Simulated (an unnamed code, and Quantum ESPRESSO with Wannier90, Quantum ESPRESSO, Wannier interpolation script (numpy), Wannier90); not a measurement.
**free-standing square V monolayer, spacing 2.841 A in the unnamed code and in Quantum ESPRESSO with Wannier90**

The same cell of free-standing square V monolayer, spacing 2.841 A goes through two programs. Which numbers are robust?

Program: unnamed code, and Quantum ESPRESSO with Wannier90. Level of theory: PBEsol, plane waves, spinors with spin–orbit coupling; Wannier interpolation. Results are calculated unless marked as measured.

## Step 1: The starting structure

The cell holds 1 atom: 1 V. Cell: a = 2.841 Å, b = 2.841 Å, c = 14.000 Å, α = 90.0°, β = 90.0°, γ = 90.0°. model lattice. Vacuum lies along c.

 

## Step 2: Self-consistent run, the unnamed code

Without spin–orbit coupling the anomalous Hall conductivity of a collinear magnet vanishes, so the run uses two-component states. It also sets the energy scale for the windows of the Wannier step. With the coupling on, the direction of the moments lowers the symmetry and decides which components may be finite. A path through the zone is solved too, as a test for the model.

Starting order: parallel moments, majority spin along (0.00, 0.00, 1.00).

input.yaml

```yaml
crystal:
  lattice:
    - [2.841, 0.0, 0.0]
    - [0.0, 2.841, 0.0]
    - [0.0, 0.0, 14.0]
  atoms:
    - { symbol: V, position: [0.0, 0.0, 0.5], spin: 1.5, spin_axis: [0.0, 0.0, 1.0] }
kpoints:
  mp_grid: { grid: [7, 7, 1] }
  band_path:
    path: [[0.0, 0.0, 0.0], [0.0, 0.5, 0.0], [0.5, 0.5, 0.0], [0.0, 0.0, 0.0]]
    npoints: 15
scf:
  occupations: { method: fermi_dirac, width: 0.05 }
  n_extra_bands: 15
  max_iter: 120
hamiltonian:
  xc: pbesol
  pseudopotentials: { kind: nc_fr }
magnetization:
  noncollinear: true
  spin_orbit: true
basis:
  ecutwfc: 910.0
output:
  write_bands: true
  eigenvalues: true
checkpoint:
  write: ck
```

Run with:

```
$ dft run input.yaml --threads 2 --pin off --max-ram 6144MiB --backend cpu --events-out ev --progress --plain --runs-dir out
```

Numbers of over 12 decimals in the logs are rounded to 6 here.

Output:

```text
Warning: basis.ecutwfc = 910 eV is below the records' recommended 1142.878222 eV, and the density's cutoff is lower with it unless basis.ecutrho_ratio is high enough to keep the records' density cutoff: compare with a run at a higher cutoff
scf.n_extra_bands = 15 over 13 filled bands (N_el = 13.0): the run solves 28 bands
Engine: dft, aarch64-unknown-linux-gnu
Pseudopotentials: kind: nc_fr
[...]
k-point 0: bands = [... 9 lower, -4.5972, -3.7173, -2.6796, -1.4290, -1.0894, -1.0660, -1.0106, -0.2681, ... 11 higher]
  k-point 1: bands = [... 9 lower, -4.1582, -3.5142, -2.5405, -2.0218, -1.0476, -0.8312, -0.4749, -0.3345, ... 11 higher]
  k-point 2: bands = [... 9 lower, -2.9731, -2.8787, -2.6489, -2.1744, -0.9824, -0.9032, -0.4703, -0.4223, ... 11 higher]
  k-point 9: bands = [... 9 lower, -2.4726, -2.3913, -2.2373, -1.4858, -0.4724, -0.0033, 0.1095, 1.5652, ... 11 higher]
[key lines of the parts left out:]
SCF converged after 13 iterations
Magnetization: |M| = 3.3237 μB,  M = (-0.0000, -0.0000, +3.3237) μB
Free energy (F): -2002.599712 eV
Fermi energy:    -1.482786 eV
```

The job ended after 35 s (2 threads of Arm Neoverse V2, shared host; peak memory 0.82 GiB; 69 s of CPU time).

Numbers from this step:

```yaml
fermi_energy: -1.483 eV
magnetization: 3.324 μB
```

The run ends ferromagnetic, in the typed pattern.

The cutoff lies under the one recommended for these potentials, to save time; total energies need not be converged at it.

## Step 3: The Wannier set

The dense sums are done on a tight-binding model made from this coarse mesh. The frozen window covers the Fermi energy, where the model has to be best; the outer window reaches high to give the trial orbitals states to project on.

Trial orbitals: V 4s, V 4p and V 3d (18 spinor functions). The windows are counted from the Fermi energy of the run before: outer to 38.0 eV above it, frozen to 3.0 eV.

input.yaml, the sections that differ from step 2:

```yaml
kpoints:
  mp_grid: { grid: [7, 7, 1] }
checkpoint:
  read: ck
  post_process_only: true
output:
  wannier:
    kmesh: [5, 5, 1]
    projections:
      - { species: V, l: s, shell: 4 }
      - { species: V, l: p, shell: 4 }
      - { species: V, l: d, shell: 3 }
    seedname: w
    disentanglement:
      window: [-6.13, 36.52]
      frozen_window: [-6.13, 1.52]
      conv_tol: 1.0e-07
      mix: 0.5
    minimise: true
    conv_tol: 1.0e-05
    max_iter: 1500
    write_tb: true
    ahc: { kmesh: [15, 15, 1], sigma_tolerance_s_per_cm: 50.0 }
# crystal, scf, hamiltonian, magnetization, basis: as in step 2
```

Output:

```text
[...]
V: the file doesn't list 4p, so it is added from the neutral free atom
[...]
Crystal: 1 atoms, lattice volume = 112.998 Å³
Basis set: ecut = 910 eV, 6941 PW (Γ)
Bands: 28, of which v1, the nominal top of the filled ones, is band 13 counted from 1 (12 counted from 0)
Symmetry: 8 space group operations + 8 with time reversal
[...]
k-points: 10 of 49 (time reversal used)
[...]
Wannier search: line search 1 of at most 1500: gauge-dependent spread (as the search counts it) 11.0234704 Å², largest recent change 2.2e0 Å² and fall left 5.0e-2 Å² against conv_tol 1.0e-5 Å², 0 stops escaped
WARN: <dir> by an estimate from the overlaps, the levels of the selected subspace lie 0.021 eV from the frozen bands on average, midway between mesh points. Up to 0.02 eV counts as a good interpolation. More projections, another frozen window or a finer output.wannier.kmesh can bring them closer
[key lines of the parts left out:]
Magnetization: |M| = 3.3237 μB,  M = (-0.0000, +0.0000, +3.3237) μB
Free energy (F): -2002.599712 eV
Fermi energy:    -1.482786 eV
```

The job ended after 5.2 min (2 threads; peak memory 2.1 GiB).

Numbers from this step:

- gauge-invariant spread: 16.65 Å²
- total spread: 21.14 Å²
- line searches of the spread: 76
- subspace iterations: 79
- mean miss of frozen states between mesh points: 0.02072 eV

## Step 4: Sums over the zone

The Berry curvature peaks sharply where spin–orbit coupling splits states near the Fermi energy, so the sum is repeated on finer meshes, and a temperature smooths the occupation step.

A script picks the subspace from the projections, lowers the spread by a short descent, and takes spin and orbital operators from the orthonormalised projections. Pairs of states closer than 0.02 eV are damped in the spin and orbital sums (the key broadening serves the optics alone). Meshes are rounded to multiples of the Wannier mesh, and the results are averaged over the point group, which imposes its zeros and equalities. The tops of the windows are set anew from the energies on the Wannier mesh. The cell holds 14.0 Å along the normal, vacuum included. Logs give S/cm of that cell; tables and results give the sheet's conductance, and components with a current or field along the normal have no meaning. The axis is that of the majority spin, which the programs print as a positive magnetization.

berry.in

```
seed = w
model = projections
fermi_energy = -1.48279
temperature = 300
threads = 2
electrons = 5
moments = 0.000 0.000 2.392
meshes = 60 60 1  125 125 1  185 185 1
reduce_mesh = true
outer_window = -6.13 36.24
frozen_window = -6.13 1.52
subspace_iterations = 15
spread_steps = 150
start = atomic
broadening = 0.1
plane = -0.5 -0.5 -0.0  1 0 0  0 1 0
plane_points = 61
node_window = 0.2
node_mesh = 14
tight_binding_limit = true
bands_file = bands.tsv
path = 0 0 0  0 0.5 0  0.5 0.5 0  0 0 0
check_window = 1.5
```

Run with:

```
$ python berry.py berry.in
```

Output:

```text
Wannier interpolation of Berry-phase quantities

 bands 138, functions 18, k-points 25 (5 5 1), neighbours 6
 states in the outer window: 110 to 129; frozen: 10 to 13
 subspace: Omega_I = 16.4171 A^2 after 15 iterations; least singular value of the projections 1.04e-01; spread descent 150 steps; share on the trial orbitals 0.9562
 total spread 23.0439 A^2
   n      centre (A)                     spread (A^2)
   1    0.1115    0.1492    5.9638     1.7864
   2    0.0059    0.1329    5.9325     1.4681
   3    0.1078    0.1445    8.0381     1.7885
   4    0.0054    0.1228    8.0695     1.4696
   5   -0.3835    0.0144    6.9873     1.9473
   6   -0.0229    0.0004    6.9666     2.1075
[...]
sums are averaged over 16 operations of the point group (8 with time reversal)
 Fermi level of the model for 5 electrons at 300 K: -1.5354 eV (-53 meV from the typed one)

 bands on the path within 1.5 eV of the Fermi level: miss against the run's own, r.m.s. 26.1 meV, largest 179 meV (634 levels)
 model ready after 4 s

 anomalous Hall conductivity at the Fermi level (S/cm)
   mesh            T = 0: yz          zx          xy    |  T: yz          zx          xy       seconds   points summed
   60   60    1          0.0         0.0       -19.2  |         0.0         0.0       -25.4       0.9      3600
  125  125    1          0.0         0.0       -20.3  |         0.0         0.0       -23.7       0.6      2275
  185  185    1          0.0         0.0       -25.3  |         0.0         0.0       -24.1       1.1      4750
 mesh 60 60 1: spin Hall z:xy x:yz y:zx      -1.7       0.1       7.6; orbital     848.6     -24.8       8.8; Nernst   0.000   0.000   0.068
 mesh 125 125 1: spin Hall z:xy x:yz y:zx      -1.3       0.1       6.5; orbital     849.3     -24.8       7.7; Nernst   0.000   0.000   0.069
 mesh 185 185 1: spin Hall z:xy x:yz y:zx      -1.6       0.1       6.9; orbital     849.3     -24.8       7.6; Nernst   0.000   0.000   0.070
 without the off-diagonal position elements, mesh 125 125 1, at T:         0.0         0.0       -25.7
 largest part removed by the averaging on the shifted mesh 60 60 1 (noise of model and mesh): ahc 0, shc 1, ohc 2

 at the Fermi level, T = 300 K: states below 5.000, density of states 1.987 /eV a cell
 anomalous Nernst conductivity yz zx xy (A/(m K)):     0.000     0.000     0.070
 plasma energies xx yy zz (eV):    2.712    2.712    0.000
 spin moment of the model (muB):    0.000    0.000    3.295
 orbital moment about the atoms (muB):   0.0000   0.0000  -0.0452
 spin Hall conductivity ((hbar/e) S/cm); rows current, columns field
   x         0.0        0.0        0.0
             0.0        0.0        0.1
             0.0       -6.9        0.0
   y         0.0        0.0       -0.1
             0.0        0.0        0.0
             6.9        0.0        0.0
   z         0.0       -1.6        0.0
             1.6        0.0        0.0
             0.0        0.0        0.0
 orbital (atom-centred) Hall conductivity ((hbar/e) S/cm); rows current, columns field
   x         0.0        0.0        0.0
             0.0        0.0      -24.8
             0.0       -7.6        0.0
   y         0.0        0.0       24.8
             0.0        0.0        0.0
             7.6        0.0        0.0
   z         0.0      849.3        0.0
          -849.3        0.0        0.0
             0.0        0.0        0.0
[...]
curvature map on 61 x 61 points: largest |Omega| x y z (A^2)        0.0        0.0        9.5

 touching points of neighbouring bands within 0.2 eV: 8 found (1 s; the search isn't exhaustive)
    k (fractional)              lower band  E-EF (eV)  Chern number
   0.4957   0.2195   0.0000        4      -0.134 line or unresolved
   0.2195   0.4972   0.0000        4      -0.134 line or unresolved
  -0.2195  -0.4958   0.0000        4      -0.134 line or unresolved
  -0.4955  -0.2195   0.0000        4      -0.135 line or unresolved
  -0.2466  -0.4034   0.0000        5      -0.162 line or unresolved
  -0.4041  -0.2467   0.0000        5      -0.160 line or unresolved
  -0.2460   0.4007   0.0000        5      -0.167 line or unresolved
   0.4034  -0.2466   0.0000        5      -0.162 line or unresolved

 done after 8 s
```

Run time: 8.1 s. Hardware: 2 threads; peak memory 0.26 GiB; 11 s of CPU time.

Counting electrons on the dense mesh moves the Fermi energy by -53 meV from the typed one; the mesh and smearing of the self-consistent run and the miss of the model all enter. All sums of the script use the moved value.

The model follows the run's bands within 1.5 eV of the Fermi energy to 26 meV r.m.s. and 179 meV at worst, inside the 50 and 400 meV that were set as limits.

On the meshes from coarse to fine the Hall conductance at 300 K reads -0.092, -0.086 and -0.087 e²/h. The value is small, and the last step changes it by about 0.001.

On the meshes from coarse to fine the spin Hall component z:xy at 300 K reads -0.006, -0.005 and -0.006 (hbar/e) e²/h. The value is small, and the last step changes it by about 0.001.

T = 300 K, mesh [185, 185, 1]. Table of anomalous Hall conductivity, xy by shift of the Fermi energy, zero at the neutral filling:

```tsv
shift of the Fermi energy (eV)	anomalous Hall conductivity, xy (e²/h)
-1.50	0.052
-1.40	0.072
-1.30	0.134
-1.20	0.433
-1.10	0.527
-1.00	0.246
-0.90	0.536
-0.80	0.174
-0.65	0.056
-0.55	0.042
-0.45	0.126
-0.35	0.024
-0.25	-0.087
-0.15	-0.068
-0.05	-0.073
0.00	-0.087
0.05	-0.107
0.15	-0.201
0.25	-0.802
0.35	-0.64
0.45	-0.634
0.55	-0.588
0.65	-0.627
0.80	-0.24
0.90	-0.137
1.00	-0.098
1.10	-0.072
1.20	0.091
1.30	-0.031
1.40	-0.062
1.50	-0.246
```

T = 300 K, mesh [185, 185, 1]. The spin Hall conductivity, z:xy by shift of the Fermi energy, zero at the neutral filling:

```tsv
shift of the Fermi energy (eV)	spin Hall conductivity, z:xy ((hbar/e) e²/h)
-1.50	-0.026
-1.40	-0.035
-1.35	-0.043
-1.25	-0.104
-1.20	-0.21
-1.10	-0.242
-1.00	-0.117
-0.95	-0.195
-0.85	-0.15
-0.75	-0.057
-0.70	-0.041
-0.60	-0.025
-0.55	-0.022
-0.45	-0.034
-0.35	-0.016
-0.30	0
-0.20	0.001
-0.10	-0.004
-0.05	-0.005
0.00	-0.006
0.05	-0.005
0.10	-0.001
0.20	0.069
0.30	0.267
0.35	0.111
0.45	0.113
0.55	0.164
0.60	0.063
0.70	-0.102
0.75	-0.044
0.85	-0.001
0.95	0.003
1.00	0.002
1.10	0
1.20	-0.003
1.25	-0.008
1.35	-0.029
1.40	-0.045
1.50	-0.108
```

## Step 5: The state with spin–orbit coupling, Quantum ESPRESSO

The second program starts from the same cell and the same pattern of moments (typed as fractions of the valence charge, somewhat larger).

Starting order: parallel moments, majority spin along (0.00, 0.00, 1.00).

scf.in

```
&control
  calculation = 'scf', prefix = 'w', outdir = './tmp', pseudo_dir = './pseudo'
/
&system
  ibrav = 0, nat = 1, ntyp = 1
  ecutwfc = 85
  occupations = 'smearing', smearing = 'fd', degauss = 0.003675
  nbnd = 29
  noncolin = .true., lspinorb = .true.
  starting_magnetization(1) = 0.173, angle1(1) = 0.0000, angle2(1) = 0.0000
/
&electrons
  conv_thr = 1e-09, mixing_beta = 0.4, mixing_mode = 'local-TF', electron_maxstep = 100
/
CELL_PARAMETERS angstrom
 2.84100000 0.00000000 0.00000000
 0.00000000 2.84100000 0.00000000
 0.00000000 0.00000000 14.00000000
ATOMIC_SPECIES
 V 1.0 V.upf
ATOMIC_POSITIONS crystal
 V 0.00000000 0.00000000 0.50000000
K_POINTS automatic
 7 7 1 0 0 0
```

Run with:

```
$ OMP_NUM_THREADS=1 mpirun -n 2 pw.x -nk 2 -in scf.in > scf.out
```

Output:

```text
[excerpt: banner, timings and solver notes left out]
Program PWSCF v.7.5 starts
     bravais-lattice index     =            0
     lattice parameter (alat)  =       5.3687  a.u.
     unit-cell volume          =     762.5479 (a.u.)^3
     number of atoms/cell      =            1
     number of atomic types    =            1
     number of electrons       =        13.00
     number of Kohn-Sham states=           29
[...]
Called by *egterg:
     Called by h_psi:
     General routines
     Parallel routines
=------------------------------------------------------------------------------=
   JOB DONE.
=------------------------------------------------------------------------------=
=------------------------------------------------------------------------------=
   JOB DONE.
=------------------------------------------------------------------------------=
[key lines of the parts left out:]
total magnetization       =     0.00    -0.00     3.32 Bohr mag/cell
!    total energy              =    -147.19182352 Ry
the Fermi energy is    -1.4814 ev
convergence has been achieved in  15 iterations
```

Hardware: 2 MPI ranks.

Numbers from this step:

- Fermi energy: -1.481 eV
- magnetization: 0, 0, 3.32 μB
- absolute magnetization: 3.32 μB

The run ends ferromagnetic, in the typed pattern.

## Step 6: Non-self-consistent run

This interface needs every point of a uniform mesh, without symmetry, and many empty states for the outer window.

nscf.in

```
&control
  calculation = 'nscf', prefix = 'w', outdir = './tmp', pseudo_dir = './pseudo', verbosity = 'low'
/
&system
  ibrav = 0, nat = 1, ntyp = 1
  ecutwfc = 85
  occupations = 'smearing', smearing = 'fd', degauss = 0.003675
  nbnd = 89
  noncolin = .true., lspinorb = .true.
  starting_magnetization(1) = 0.173, angle1(1) = 0.0000, angle2(1) = 0.0000
  nosym = .true., noinv = .true.
/
&electrons
  conv_thr = 1e-09, mixing_beta = 0.4, mixing_mode = 'local-TF', electron_maxstep = 100, diago_full_acc = .true.
/
CELL_PARAMETERS angstrom
 2.84100000 0.00000000 0.00000000
 0.00000000 2.84100000 0.00000000
 0.00000000 0.00000000 14.00000000
ATOMIC_SPECIES
 V 1.0 V.upf
ATOMIC_POSITIONS crystal
 V 0.00000000 0.00000000 0.50000000
K_POINTS crystal
25
 0.0000000000 0.0000000000 0.0000000000 0.04000000
 0.0000000000 0.2000000000 0.0000000000 0.04000000
 0.0000000000 0.4000000000 0.0000000000 0.04000000
 ... (the rest of the uniform mesh)
```

Run with:

```
$ OMP_NUM_THREADS=1 mpirun -n 2 pw.x -nk 2 -in nscf.in > nscf.out
```

Output:

```text
[excerpt: banner, timings and solver notes left out]
[banner, memory and clock lines left out]
     bravais-lattice index     =            0
     lattice parameter (alat)  =       5.3687  a.u.
     unit-cell volume          =     762.5479 (a.u.)^3
     number of atoms/cell      =            1
     number of atomic types    =            1
     number of electrons       =        13.00
     number of Kohn-Sham states=           89
     kinetic-energy cutoff     =      85.0000  Ry
     charge density cutoff     =     340.0000  Ry
[...]
18.8197  19.3006  19.4202  19.5676  19.7338  19.9198  19.9867  20.0080
    20.1030  20.3628  20.7470  20.7692  21.2823  21.5627  21.7456  22.0304
    23.1515  23.3476  24.0008  24.2147  24.4743  24.8436  24.8740  24.9662
    25.2058  25.3342  25.5610  25.8064  25.9400  25.9794  26.3375  26.8081
    26.9991
     the Fermi energy is    -1.5682 ev
     (compare with:    -1.4814 eV, computed in scf)
     XML data file, pseudopotentials, collected wavefunctions
```

## Step 7: Overlaps, projections and spin matrices

Overlaps between neighbouring points give spreads and the position operator; the spin matrices serve the spin current.

pw2wan.in

```
&inputpp
  outdir = './tmp', prefix = 'w', seedname = 'w'
  write_mmn = .true., write_amn = .true., write_spn = .true., spn_formatted = .true.
/
```

Run with:

```
$ OMP_NUM_THREADS=1 mpirun -n 2 pw2wannier90.x -in pw2wan.in > pw2wannier90.out
```

Output:

```text
[excerpt: banner, timings and solver notes left out]
[banner, memory and clock lines left out]
     Reading nscf_save data
     ./tmp/w.save/
     IMPORTANT: XC functional enforced from input :
     Exchange-correlation= PBESOL
                           (   1   4  10   8   0   0   0)
     Any further DFT definition will be discarded
     Please, verify this is what you really want
     Reading collected, re-writing distributed wavefunctions
      Spin CASE ( non-collinear )
  Wannier mode is: standalone
  -----------------
  *** Reading nnkp
  -----------------
[...]
0.000000    0.000000    2.463921  1  1  1    1.000000
[... cut ...]
  *** Compute  A projections
  Number of local k points =       25
  AMN calculated
  ---------------
  *** Compute  M
  ---------------
  Number of local k points =       25
  MMN calculated
  ------------------
  *** Compute  Spin
  ------------------
  Number of local k points =       25
  SPIN calculated
  *** Orbital terms are not computed
  *** SHC terms are not computed
  ----------------
  *** Write bands
  ----------------
  *** Plot info is not printed
  *** Parity info is not printed
  ------------
  *** Stop pp
  ------------
     Internal routines:
     Internal routines:
```

[end of part 1 of 2]

[Logs and program files are shortened in this print: banners, set-up blocks, solver, clock and traceback lines can be left out without a mark of their own.]

[Logs are printed without paths, hosts, clocks, repeated set-up lines and the standing remarks that a program may print on its own settings, such as how far it seeks lower states.]

[Hosts, paths, dates, database ids (printed as entryN), source tags and the programs' standing remarks are cut or masked in the printed files.]

[Where a cell is said to come from a database of computed structures, the database is the Materials Project.]

[Lattice constants of own cells that a recipe calls measured were typed without a cited source.]
